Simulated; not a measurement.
# MgSnO3 (model cell, started as cubic perovskite with Sn in the octahedra): a soft mode frozen in

Aim: this structure of MgSnO3 (model cell, started as cubic perovskite with Sn in the octahedra) is to be tested for unstable modes, and one is followed downhill.

Program: an electronic-structure code. Level of theory: DFT PBEsol, scalar-relativistic, plane waves, PAW; PAW set soft_1. Results are calculated unless marked as measured.

The structure was built from a prototype and need not be the compound's stable phase.

### Step 1. Starting point

Symmetry: Pm-3m, No. 221, cubic system. The conventional cell has a = 3.986 Å, b = 3.986 Å, c = 3.986 Å, α = 90.00°, β = 90.00°, γ = 90.00°. Nearest to Mg lie 12 O at 2.82 Å. Sn has 6 O at 1.99 Å nearest. O has 2 Sn at 1.99 Å nearest. Farther neighbours and most contacts between anions are not listed.

### Step 2. Response at finite wavevector

The cell comes from relaxations at this level that are not shown. Stability and thermal properties need the whole zone. Linear response on a 2×2×2 q mesh gives force constants as far as a supercell of that size would, and the tensors from the zone-centre run are typed in so that the long-range dipole term is interpolated apart.

Input file input.yaml:

```yaml
crystal:
  lattice:
    - [3.9858775945, 0.0, 0.0]
    - [0.0, 3.9858775945, 0.0]
    - [0.0, 0.0, 3.9858775945]
  atoms:
    - { symbol: Mg, position: [0.0, 0.0, 0.0] }
    - { symbol: Sn, position: [0.5, 0.5, 0.5] }
    - { symbol: O, position: [0.5, 0.5, 0.0] }
    - { symbol: O, position: [0.5, 0.0, 0.5] }
    - { symbol: O, position: [0.0, 0.5, 0.5] }
kpoints:
  mp_grid: { grid: [12, 12, 12] }
hamiltonian:
  xc: pbesol
  pseudopotentials: { kind: paw, paw: { folder: soft_1 }, xc_functional: pbe }
scf:
  occupations: { method: fixed }
output:
  eigenvalues: true
phonons:
  method: dfpt
  qmesh: [2, 2, 2]
  temperatures: { t_max: 1000, t_step: 50 }
  qpath:
    path:
      - [[0.0, 0.0, 0.0], [0.0, 0.5, 0.0], [0.5, 0.5, 0.0], [0.0, 0.0, 0.0], [0.5, 0.5, 0.5], [0.0, 0.5, 0.0]]
      - [[0.5, 0.5, 0.5], [0.5, 0.5, 0.0]]
    npoints: 10
  non_analytic_term:
    high_frequency_dielectric_tensor: [[4.2923, 0.0, 0.0], [0.0, 4.2923, 0.0], [0.0, 0.0, 4.2923]]
    born_effective_charges:
      - { species: Mg, tensor: [[2.6599, 0.0, 0.0], [0.0, 2.6599, 0.0], [0.0, 0.0, 2.6599]] }
      - { species: Sn, tensor: [[3.9691, 0.0, 0.0], [0.0, 3.9691, 0.0], [0.0, 0.0, 3.9691]] }
      - { species: O, tensor: [[-1.7405, 0.0, 0.0], [0.0, -1.7405, 0.0], [0.0, 0.0, -3.1479]] }
      - { species: O, tensor: [[-1.7405, 0.0, 0.0], [0.0, -3.1479, 0.0], [0.0, 0.0, -1.7405]] }
      - { species: O, tensor: [[-3.1479, 0.0, 0.0], [0.0, -1.7405, 0.0], [0.0, 0.0, -1.7405]] }
    source: "zone-centre run at this cell"
```

Launch:

```console
$ dft run input.yaml --threads 8 --pin off --max-ram 16384MiB --backend cpu --events-out ev --progress --plain --runs-dir out
```

Numbers of over 12 decimals in the logs are rounded to 6 here.

Output:

```text
Engine: dft, aarch64-unknown-linux-gnu
Pseudopotentials: kind: paw
Pseudopotential: Mg, paw, valence charge 10, recommended cutoff 420 eV (normal), soft_1/Mg.paw
Pseudopotential: Sn, paw, valence charge 14, recommended cutoff 420 eV (normal), soft_1/Sn.paw
Pseudopotential: O, paw, valence charge 6, recommended cutoff 420 eV (normal), soft_1/O.paw
Functional definition: PBEsol
  exchange = pbesol_x
  correlation = pbesol_c
Crystal: 5 atoms, lattice volume = 63.325 Å³
Basis set: ecut = 420 eV, 1237 PW (Γ), exchange–correlation on 54×54×54 points (8 copies of the dense FFT grid, shifted against one another)
Bands: 26, of which v1, the nominal top of the filled ones, is band 21 counted from 1 (20 counted from 0)
Symmetry: 48 space group operations
k-points: 84 of 1728
Non-local potential: Mg, projectors of the file, l = 0: 3, l = 1: 2, l = 2: 1
Non-local potential: Sn, projectors of the file, l = 0: 2, l = 1: 2, l = 2: 2, l = 3: 1
Non-local potential: O, projectors of the file, l = 0: 2, l = 1: 2, l = 2: 1
PAW form: soft (Blöchl's): semilocal exchange-correlation on the pseudo side does not see the compensation charge
PAW frozen core: Mg, regenerated for the run's functional, and the local potential with it (the file was generated under x = pbe(κ = 0.804, μ = 0.219515), c = pbe(β = 0.066725))
PAW frozen core: Sn, regenerated for the run's functional, and the local potential with it (the file was generated under x = pbe(κ = 0.804, μ = 0.219515), c = pbe(β = 0.066725))
PAW frozen core: O, regenerated for the run's functional, and the local potential with it (the file was generated under x = pbe(κ = 0.804, μ = 0.219515), c = pbe(β = 0.066725))
PAW one-centre angular grid: Mg, 110 points (default); XC on 64 Gauss nodes
PAW one-centre angular grid: Sn, 590 points (default); XC on 64 Gauss nodes
PAW one-centre angular grid: O, 110 points (default); XC on 64 Gauss nodes
Initial density: superposition of atomic densities (chi_scale 0.1, normalization cell, long waves kept (reshape's long-wave potential 0.02 eV rms))
Initial wavefunctions: pseudopotential atomic-orbital guess
Functional: x = pbesol(κ = 0.804, μ = 0.123457), c = pbesol(β = 0.046)
SCF iter   1: F=—  HF=-9544.735854 eV  |F-HF|=—  |Δ(HF+E_count)|=         —  Δρ=6.62e-2  dr2=2.04e0  ethr=3.10e-3  ⟨swp⟩=4.4  Hψ=9447  notcnv=0  defer=238
preconditioner: auto → Resta (q_TF=auto, 2.548 Å⁻¹)  ε∞=3.4  [insulator: Δε(μ)=1.338 eV  Ē_g=17.431 eV  n_scr=18 (ndim 8)  ℏωp=27.2 eV  f_vac=0.000  ε∞_Penn≈3.4]
SCF iter   2: F=—  HF=-9544.437803 eV  |F-HF|=—  |Δ(HF+E_count)|=   2.98e-1  Δρ=3.40e-2  dr2=3.93e-1  ethr=3.10e-3  ⟨swp⟩=3.0  Hψ=4724  notcnv=0  defer=234
SCF iter   3: F=—  HF=-9544.444301 eV  |F-HF|=—  |Δ(HF+E_count)|=   6.50e-3  Δρ=1.05e-2  dr2=7.51e-2  ethr=9.35e-4  ⟨swp⟩=2.3  Hψ=3803  notcnv=0  defer=243
SCF iter   4: F=—  HF=-9544.443783 eV  |F-HF|=—  |Δ(HF+E_count)|=   5.18e-4  Δρ=2.11e-3  dr2=2.34e-3  ethr=1.79e-4  ⟨swp⟩=2.0  Hψ=2988  notcnv=0  defer=244
SCF iter   5: F=—  HF=-9544.445056 eV  |F-HF|=—  |Δ(HF+E_count)|=   1.27e-3  Δρ=6.33e-4  dr2=3.32e-4  ethr=5.56e-6  ⟨swp⟩=2.4  Hψ=3244  notcnv=0  defer=244
SCF iter   6: F=—  HF=-9544.445061 eV  |F-HF|=—  |Δ(HF+E_count)|=   5.67e-6  Δρ=1.19e-4  dr2=6.25e-6  ethr=7.91e-7  ⟨swp⟩=2.0  Hψ=3061  notcnv=0  defer=244
SCF iter   7: F=—  HF=-9544.445064 eV  |F-HF|=—  |Δ(HF+E_count)|=   2.58e-6  Δρ=2.08e-5  dr2=2.22e-7  ethr=1.49e-8  ⟨swp⟩=2.3  Hψ=3364  notcnv=0  defer=85
SCF iter   8: F=—  HF=-9544.445063 eV  |F-HF|=—  |Δ(HF+E_count)|=   5.22e-7  Δρ=2.70e-6  dr2=3.28e-9  ethr=5.28e-10  ⟨swp⟩=2.2  Hψ=3857  notcnv=0  defer=85
SCF iter   9: F=—  HF=-9544.445063 eV  |F-HF|=—  |Δ(HF+E_count)|=  9.28e-10  Δρ=7.89e-7  dr2=3.73e-10  ethr=7.81e-12  ⟨swp⟩=2.0  Hψ=3724  notcnv=0  defer=85
SCF iter  10: F=—  HF=-9544.445063 eV  |F-HF|=—  |Δ(HF+E_count)|=  8.55e-11  Δρ=2.00e-7  dr2=2.40e-11  ethr=1.00e-12  ⟨swp⟩=2.0  Hψ=3614  notcnv=0  defer=85
SCF iter  11: F=-9544.445063 eV  HF=-9544.445063 eV  |F-HF|=0.00e0  |Δ(HF+E_count)|=  9.09e-12  Δρ=4.23e-8  dr2=7.53e-13  ethr=1.00e-12  ⟨swp⟩=12.3  Hψ=12540  notcnv=0
SCF 1 converged in 11 iterations: F = -9544.445063 eV  dr2 = 7.53e-13
  greatest PAW one-centre occupation: 1.000 electrons in one spin orbital (limit 2), on the Mg atom at site 0 (counted from 0), in its partial waves of l = 0
NSCF: frozen V_eff on 84 k-points
NSCF: frozen V_eff on 343 k-points
DFPT response loops at q = (0, 0, 0) (fractional): preconditioner auto → Resta (q_TF=auto, 2.548 Å⁻¹)  ε∞=7.9 (no band partly filled); β = 1.00, the filter's whole step (`scf.mixing.beta` (0.50) is not read by the response loops at its default; to damp them type it under 1.00, their step now; it binds the ground state too); Broyden in place of MSR1
NSCF: frozen V_eff on 686 k-points
DFPT response loops at q = (0, 0, -0.5) (fractional): mixed as the last ones told, above
NSCF: frozen V_eff on 686 k-points
DFPT response loops at q = (0, -0.5, -0.5) (fractional): mixed as the last ones told, above
NSCF: frozen V_eff on 686 k-points
DFPT response loops at q = (-0.5, -0.5, -0.5) (fractional): mixed as the last ones told, above
SCF converged after 11 iterations
Free energy (F): -9544.445063 eV
Harris-Foulkes:  -9544.445063 eV  (|F-HF|=0.00e0)
Internal energy: -9544.445063 eV  (E = F + TS)
E sigma→0 (E₀):  -9544.445063 eV
Fermi energy:    7.770896 eV
--- Per-component energies (eV) ---
  E_band       = -427.224257
  E_kinetic    = 747.495413
  E_local      = -3613.334387  (includes V_loc(G=0)·N_el)
  E_nonlocal   = 502.095595
  E_hartree    = 1414.811600
  E_xc         = -362.253769
  E_vxc        = -386.009636  (∫ρ·V_xc dr)
  E_paw        = -5064.152236  (= ΣΔE_a)
  E_vpaw       = -507.096881  (= ΣTr[D̂ρ^β])
  E_aug_tail   = 0.002413  (compensation charges beyond the density's cutoff)
  E_ewald      = -3169.559258
  E_core_change = 0.449566  (= ΣΔE_core)
  E_smearing   = -0.000000  (= −TS)
  E_closure    = -0.000000  (closes the sum)
  Σ components = -9544.445063   (vs F -9544.445063, Δ=0.00e0)
--- Band table (eV; the first three rows and the last of 84) ---
  k-point 0: bands = [... 17 lower, 6.5373, 6.6502, 6.6502, 6.6502, 8.7445, 10.3816, 16.7264, 16.7264, ... 1 higher]
  k-point 1: bands = [... 17 lower, 6.5257, 6.6158, 6.6370, 6.6370, 9.0060, 10.5674, 16.4230, 16.8410, ... 1 higher]
  k-point 2: bands = [... 17 lower, 6.4734, 6.5247, 6.6201, 6.6201, 9.5782, 11.1054, 15.8278, 17.1628, ... 1 higher]
  k-point 83: bands = [... 17 lower, 7.1930, 7.7709, 7.7709, 7.7709, 10.4172, 15.2963, 15.2963, 15.2963, ... 1 higher]
--- Phonons (Γ-DFPT): 4 representative perturbations + reference (Σ response iterations 15) ---
  ASR residual: 5.868e-5 → 0.000e0 eV/Å²; symmetrization residual: 4.224e-6 eV/Å²
  ASR residual per site (eV/Å²): 5.87e-5 1.18e-5 3.83e-5 3.83e-5 3.83e-5
  Γ frequencies (cm⁻¹): -249.28 -249.28 -249.28 -189.03 -189.03 -189.03 0.00 0.00 0.00 230.33 230.33 230.33 777.94 777.94 777.94
--- Phonons (arbitrary-q DFPT): 4 irreducible q on the 2×2×2 mesh ---
  q = [0.0000, 0.0000, 0.0000] (star 1, of the zone-centre solve; hermiticity 2.62e-7, symmetrization 1.90e-12): -249.28 -249.28 -249.28 -189.03 -189.03 -189.03 -0.00 -0.00 0.00 230.33 230.33 230.33 777.94 777.94 777.94
  q = [0.0000, 0.0000, -0.5000] (star 3, 9 solved perturbations in 2646 linear systems a pass and spin channel, the states on 343 of 1728 k-point pairs; hermiticity 2.09e-7, symmetrization 3.28e-13): -227.13 -227.13 -151.25 -151.25 -149.15 155.74 155.74 167.82 167.82 186.59 209.15 359.55 779.16 779.16 834.16
  q = [0.0000, -0.5000, -0.5000] (star 3, 9 solved perturbations in 2646 linear systems a pass and spin channel, the states on 343 of 1728 k-point pairs; hermiticity 4.09e-7, symmetrization 1.34e-13): -322.92 -242.74 -242.74 -144.83 -57.71 -57.71 148.08 202.77 202.77 316.86 362.50 362.50 651.57 781.61 864.82
  q = [-0.5000, -0.5000, -0.5000] (star 1, 4 solved perturbations in 931 linear systems a pass and spin channel, the states on 343 of 1728 k-point pairs; hermiticity 3.92e-8, symmetrization 2.06e-13): -325.45 -325.45 -325.45 -223.06 -223.06 -223.06 295.84 295.84 295.84 349.07 349.07 349.07 649.71 649.71 891.20
  sum rule: each row above includes the acoustic sum rule's correction from the zone centre's row sums; it moved no ω² by more than (0.81 cm⁻¹)²
  mesh force constants: q→R imaginary residual 6.34e-18; ASR residual 5.868e-5 → 0.000e0 eV/Å²; symmetrization residual 4.974e-14 eV/Å²
  interpolated dispersion: 63 rows × 15 modes
  density of states and harmonic sums: on the 16×16×16 q-mesh, interpolated from the force constants of a 2×2×2 supercell (with the dipole–dipole term of supplied tensors)
  largest difference from the sums on the solved wave vectors: F 9.11e-2 eV, S 1.38e-4 and C_V 4.61e-5 eV/K
  zero-point energy: 0.239637 eV/cell   skipped modes (ω ≤ 0): 904, of them read as no rigid motion or as one in doubt: 901 (5.459e0 modes/cell left out, lowest -325.45 cm⁻¹)   left out of the sums: 3.64e-1 of the cell's modes: C_V's classical limit lies that fraction below 3 k_B per atom; for a crystal, a wire or a layer, F and S can be off by more, and a phonons.interpolated_qmesh denser along its periods is the remedy for the sampling
```

Run time: 3.7 min. Hardware: 8 threads of Arm Neoverse V2, shared host; peak memory 1.6 GiB.

In the SCF lines HF is the Harris–Foulkes energy and dr2 the Hartree energy of the density residual, in eV; the loop may stop once dr2 is under the threshold and the program's other checks hold. Hψ counts applications of the Hamiltonian.

Numbers from this step:

| Quantity | Value |
| --- | --- |
| gap on the k-mesh | 0.9736 eV |
| volume per atom | 12.66 Å³ |
| sum-rule residual before enforcement | 5.87e-5 eV/Å² |
| lowest frequency on the path | -325.5 cm⁻¹ |
| point group | m-3m |
| highest frequency on the path or at a solved wavevector | 891.3 cm⁻¹ |
| highest optical mode at the zone centre (no LO-TO term) | 777.9 cm⁻¹ |
| lowest optical zone-centre mode | -249.3 cm⁻¹ |
| lowest mode on the q mesh (acoustic modes at Γ apart) | -325.4 cm⁻¹ |

Frequencies (cm⁻¹) solved at each irreducible wavevector; negative means imaginary. Frequencies by wavevector, by row:

```tsv
q in reciprocal lattice units	star	mode 1	mode 2	mode 3	mode 4	mode 13	mode 14	mode 15
0 0 0	1	-249.3	-249.3	-249.3	-189	777.9	777.9	777.9
0 0 -0.5	3	-227.1	-227.1	-151.2	-151.2	779.2	779.2	834.2
0 -0.5 -0.5	3	-322.9	-242.7	-242.7	-144.8	651.6	781.6	864.8
-0.5 -0.5 -0.5	1	-325.4	-325.4	-325.4	-223.1	649.7	649.7	891.2
```

Interpolated from a 2×2×2 q mesh, rough between the solved points, with the LO-TO term (at Γ the limit along the path; where Γ stands inside the path, tables give the limit on arrival). Phonon branches along the path, in cm⁻¹:

```tsv
point	branch 1	branch 2	branch 3	branch 4	branch 12	branch 13	branch 14	branch 15
Γ	-249	-249	-189	-189	316	778	778	858
halfway	-239	-239	-170	-167	333	778	778	847
X	-227	-227	-151	-151	360	779	779	834
halfway	-279	-222	-204	-202	369	704	780	863
M	-323	-243	-243	-145	362	652	782	865
halfway	-261	-223	-220	-174	345	729	780	867
Γ	-249	-249	-189	-189	316	778	778	858
halfway	-251	-251	-248	-185	358	727	727	884
R	-326	-326	-326	-223	349	650	650	891
halfway	-275	-274	-228	-218	371	690	725	884
X	-227	-227	-151	-151	360	779	779	834
jump to R	-326	-326	-326	-223	349	650	650	891
halfway	-324	-272	-272	-208	359	651	709	887
M	-323	-243	-243	-145	362	652	782	865
```

Symmetry leaves 4 wavevectors to solve. The lowest mode among them, the acoustic zeros apart, lies at q = (-0.5, -0.5, -0.5) and is imaginary, 325.4i cm⁻¹, so the energy falls along it.

### Step 3. The mode frozen in, largest atomic shift 0 Å

The mode followed lies at q = (-0.5, -0.5, -0.5) with frequency 325.5i cm⁻¹ and is 3-fold degenerate, the softest among the wavevectors solved. At small amplitude the distorted cell has space group no. 167 by a symmetry search on the positions. The undistorted cell that holds it gives the zero of energy on the same k mesh.

System of this step: MgSnO3 (model cell, started as cubic perovskite with Sn in the octahedra). The structure is cubic, space group Pm-3m (No. 221). Conventional cell: a = 3.986 Å, b = 3.986 Å, c = 3.986 Å, α = 90.00°, β = 90.00°, γ = 90.00°. Mg has 12 O at 2.82 Å nearest. Sn has 6 O at 1.99 Å nearest. Nearest to O lie 2 Sn at 1.99 Å. Farther neighbours and most contacts between anions are not listed.

Input file input.yaml:

```yaml
crystal:
  lattice:
    - [3.9858775945, 3.9858775945, 0.0]
    - [3.9858775945, 0.0, 3.9858775945]
    - [3.9858775945, 0.0, -3.9858775945]
  atoms:
    - { symbol: Mg, position: [0.0, 0.0, 0.0] }
    - { symbol: Mg, position: [0.0, 0.5, 0.5] }
    - { symbol: Sn, position: [0.5, 0.25, 0.75] }
    - { symbol: Sn, position: [0.5, 0.75, 0.25] }
    - { symbol: O, position: [0.5, 0.0, 0.0] }
    - { symbol: O, position: [0.5, 0.5, 0.5] }
    - { symbol: O, position: [0.0, 0.5, 0.0] }
    - { symbol: O, position: [0.0, 0.0, 0.5] }
    - { symbol: O, position: [0.5, 0.0, 0.5] }
    - { symbol: O, position: [0.5, 0.5, 0.0] }
kpoints:
  mp_grid: { grid: [6, 6, 6] }
hamiltonian:
  xc: pbesol
  pseudopotentials: { kind: paw, paw: { folder: soft_1 }, xc_functional: pbe }
scf:
  occupations: { method: gaussian, width: 0.02 }
output:
  forces: true
  stress: true
  eigenvalues: true
```

Output:

```text
[...]
Crystal: 10 atoms, lattice volume = 126.649 Å³
Basis set: ecut = 420 eV, 2445 PW (Γ), exchange–correlation on 80×80×80 points (8 copies of the dense FFT grid, shifted against one another)
Bands: 52, of which v1, the nominal top of the filled ones, is band 42 counted from 1 (41 counted from 0)
Symmetry: 96 space group operations
[...]
k-points: 16 of 216
[...]
k-point 0: bands = [... 38 lower, 7.1931, 7.7709, 7.7709, 7.7709, 8.7446, 10.3817, 10.4172, 15.2963, ... 3 higher]
  k-point 1: bands = [... 38 lower, 6.8480, 7.6178, 7.6178, 7.6862, 9.4042, 10.7393, 10.9091, 14.8340, ... 3 higher]
  k-point 2: bands = [... 38 lower, 6.9062, 7.3613, 7.3613, 7.4642, 10.5546, 11.4643, 12.1527, 13.9876, ... 3 higher]
  k-point 15: bands = [... 38 lower, 6.5603, 6.8289, 6.8806, 7.4949, 12.2127, 12.4038, 13.2856, 14.2021, ... 3 higher]
[key lines of the parts left out:]
SCF converged after 7 iterations
Free energy (F): -19088.890351 eV
Fermi energy:    8.257935 eV
P = ⅓ Tr σ = -0.0007 GPa (-0.007 kbar)
```

Wall time 1.2 s (8 threads); peak memory 0.6 GiB.

This step gave:

- pressure: -6.86e-4 GPa
- gap on the k-mesh: 0.9737 eV
- energy from the undistorted cell: 0 meV/atom

At this level the gap is 0.97 eV on the k-mesh of the self-consistent run, which can miss the band edges.

### Step 4. The mode frozen in, largest atomic shift 0.6 Å

The atoms are moved along the unstable eigenvector, the largest shift by 0.6 Å, with the cell fixed.

input.yaml, the sections that differ from step 3:

```yaml
crystal:
  lattice:
    - [3.9858775945, 3.9858775945, 0.0]
    - [3.9858775945, 0.0, 3.9858775945]
    - [3.9858775945, 0.0, -3.9858775945]
  atoms:
    - { symbol: Mg, position: [0.0, 0.0, 0.0] }
    - { symbol: Mg, position: [0.0, 0.5, 0.5] }
    - { symbol: Sn, position: [0.5, 0.25, 0.75] }
    - { symbol: Sn, position: [0.5, 0.75, 0.25] }
    - { symbol: O, position: [0.3935581792, 0.0, 0.0] }
    - { symbol: O, position: [0.6064418208, 0.5, 0.5] }
    - { symbol: O, position: [0.0, 0.6064418208, 0.0] }
    - { symbol: O, position: [0.0, -0.1064418208, 0.5] }
    - { symbol: O, position: [0.3935581792, 0.1064418208, 0.5] }
    - { symbol: O, position: [0.6064418208, 0.3935581792, 0.0] }
# kpoints, hamiltonian, scf, output: as in step 3
```

Output:

```text
[...]
Crystal: 10 atoms, lattice volume = 126.649 Å³
Basis set: ecut = 420 eV, 2445 PW (Γ), exchange–correlation on 80×80×80 points (8 copies of the dense FFT grid, shifted against one another)
Bands: 52, of which v1, the nominal top of the filled ones, is band 42 counted from 1 (41 counted from 0)
Symmetry: 12 space group operations
[...]
k-points: 32 of 216
[...]
k-point 0: bands = [... 38 lower, 6.5934, 6.8277, 6.9099, 6.9099, 8.5108, 12.4871, 13.0302, 14.1710, ... 3 higher]
  k-point 1: bands = [... 38 lower, 6.5623, 6.5623, 6.8874, 6.8874, 9.2440, 12.6571, 13.0541, 14.0345, ... 3 higher]
  k-point 2: bands = [... 38 lower, 6.5352, 6.5352, 6.6951, 6.6951, 10.4481, 12.6219, 13.1834, 14.1443, ... 3 higher]
  k-point 31: bands = [... 38 lower, 6.5574, 6.5574, 6.7495, 6.7495, 12.0796, 12.0796, 13.3240, 13.3240, ... 3 higher]
[key lines of the parts left out:]
SCF converged after 7 iterations
Free energy (F): -19092.781257 eV
Fermi energy:    7.741543 eV
P = ⅓ Tr σ = -12.1039 GPa (-121.039 kbar)
```

The job ended after 2.1 s (8 threads; peak memory 0.65 GiB).

Numbers from this step:

```
pressure                         : -12.10 GPa
gap on the k-mesh                : 1.539 eV
energy from the undistorted cell : -389.1 meV/atom
```

The energy, extrapolated to zero smearing, is -389.09 meV/atom against the undistorted cell.

The run ends at a pressure of -12.10 GPa, with forces up to 1.0 eV/Å.

### Step 5. Energy along the mode, all amplitudes (two of the runs are shown above)

An imaginary frequency means negative curvature, so the energy should fall and then rise again as anharmonic terms take over.

This step gave:

```
depth at the lowest point sampled  : 389.1 meV/atom
largest atomic shift at that point : 0.6 Å
```

Table of energy from the parent by largest atomic shift:

```tsv
largest atomic shift (Å)	energy from the parent (meV/atom)
0.000	0
0.040	-2.98
0.080	-11.8
0.140	-35.2
0.220	-82.6
0.320	-160
0.450	-274
0.600	-389
```

Displacement at unit largest shift by atom:

```tsv
atom	x (Å)	y (Å)	z (Å)	size
Mg1	0.000	0.000	0.000	0.000
Mg2	0.000	0.000	0.000	0.000
Sn3	0.000	0.000	0.000	0.000
Sn4	0.000	0.000	0.000	0.000
O5	-0.707	-0.707	0.000	1.000
O6	0.707	0.707	0.000	1.000
O7	0.707	0.000	0.707	1.000
O8	-0.707	0.000	-0.707	1.000
O9	0.000	-0.707	0.707	1.000
O10	0.000	0.707	-0.707	1.000
```

The lowest of the steps tried is the last one, at 0.6 Å, 389 meV/atom below the parent; the bottom of the well need not coincide with a step.

[end of part 1 of 2]

[Logs are printed without paths, hosts, clocks, repeated set-up lines and the standing remarks that a program may print on its own settings, such as how far it seeks lower states.]

[Hosts, paths, dates, database ids (printed as entryN), source tags and the programs' standing remarks are cut or masked in the printed files.]
